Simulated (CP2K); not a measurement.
Two runs for the C K edge of chlorooxirane. Run A: CP2K XAS_TDP, all-electron GAPW, PBEh(45%), aug-pc-1, TDA, no relativity. Run B differs in one setting.

First lines with a strength over 0.0015. A:

```csv
atom,energy (eV),states,"strength, one atom"
"C2 (bonded to C, Cl, O and H)",284.86,1,0.0594
,286.21,1,0.0562
,286.97,1,0.0166
,287.38,1,0.0089
,289.21,1,0.0093
"C3 (bonded to C, O and 2 H)",284.13,1,0.0524
,285.55,1,0.0108
,285.87,1,0.0196
,286.24,1,0.0085
,286.61,1,0.0130
```

B:

```csv
atom,energy (eV),states,"strength, one atom"
"C2 (bonded to C, Cl, O and H)",290.48,1,0.0583
,291.83,1,0.0551
,292.59,1,0.0162
,293.00,1,0.0088
,294.83,1,0.0091
"C3 (bonded to C, O and 2 H)",290.25,1,0.0513
,291.67,1,0.0105
,291.98,1,0.0192
,292.36,1,0.0083
,292.73,1,0.0128
```

Which was it: the basis, scalar relativity switched on, the functional, GW2X switched on?

GW2X switched on. GW2X shifts an atom's lines together and keeps their spacings. Against PBEh(45%) in aug-pc-1, the leading lines move by +5.62 eV (C2, to 290.48) and +6.12 eV (C3, to 290.25).

Measured cost of the runs behind these results (CP2K, core-level spectrum, PBEh(45%), all-electron, C2H3ClO, 7 atoms, basis aug-pc-1): 2 runs, 17 to 38 s each, on 2 threads of Arm Neoverse V2, shared host.

[Banner, clock and machine lines of the logs are left out without a mark of their own.]

[Logs are printed without paths, hosts, clocks, repeated set-up lines and the standing remarks that a program may print on its own settings, such as how far it seeks lower states.]

[Hosts, paths, dates, database ids (printed as entryN), source tags and the programs' standing remarks are cut or masked in the printed files.]
